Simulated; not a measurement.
Entries from a set of simulations; values are calculated unless marked as measured.

**Mo2N monolayer: phonons and vibrational spectra**

The cell holds 3 atoms: 1 N and 2 Mo. Its edges and angles: a = 2.758 Å, b = 2.758 Å, c = 28.600 Å, α = 90.0°, β = 90.0°, γ = 120.0°. Vacuum lies along c.

```
method                                                  : DFT LDA, scalar-relativistic, plane waves, PAW
program                                                 : unnamed code
settings of one run                                     : cutoff 420 eV, 18×18×1 k-mesh, 6×6×1 q-mesh, Methfessel-Paxton occupations, smearing width 0.15 eV
cost                                                    : 2 runs, 9 min in all on 8 threads of Arm Neoverse V2, shared host (the runs of this entry)
notes                                                   : Values taken over the cell’s volume include its vacuum. The program’s warnings: symmetry narrowed by fft grid and vibrations at or below zero. With no gap, or one that is small against the smearing, the frequencies hang on the k mesh and the smearing, most of all near Kohn anomalies. The phonon runs are without spin polarisation, although the cell has an odd electron count. In a sheet or slab the interpolated bending branch near Γ is rough, since the rotational sum rule isn’t imposed. The starting cell was built on a prototype and not taken from a measurement. [rest of the remark cut]
space group (within 0.01 Å)                             : P-3m1
area per atom                                           : 2.20 Å²
electronic character                                    : no gap on this mesh
highest optical mode at the zone centre (no LO-TO term) : 639 cm⁻¹
lowest optical zone-centre mode                         : 134 cm⁻¹
lowest mode on the q mesh (acoustic modes at Γ apart)   : -8.8 cm⁻¹
highest frequency on the path or at a solved wavevector : 639 cm⁻¹
imaginary modes on the 6×6×1 q mesh                     : one or more, weakly
```

No mode is clearly imaginary at the 7 irreducible wavevectors solved, but the lowest, 8.8i cm⁻¹, is too near zero to call. The optical modes at Γ span 134 to 639 cm⁻¹.

[Logs are printed without paths, hosts, clocks, repeated set-up lines and the standing remarks that a program may print on its own settings, such as how far it seeks lower states.]

[Hosts, paths, dates, database ids (printed as entryN), source tags and the programs' standing remarks are cut or masked in the printed files.]
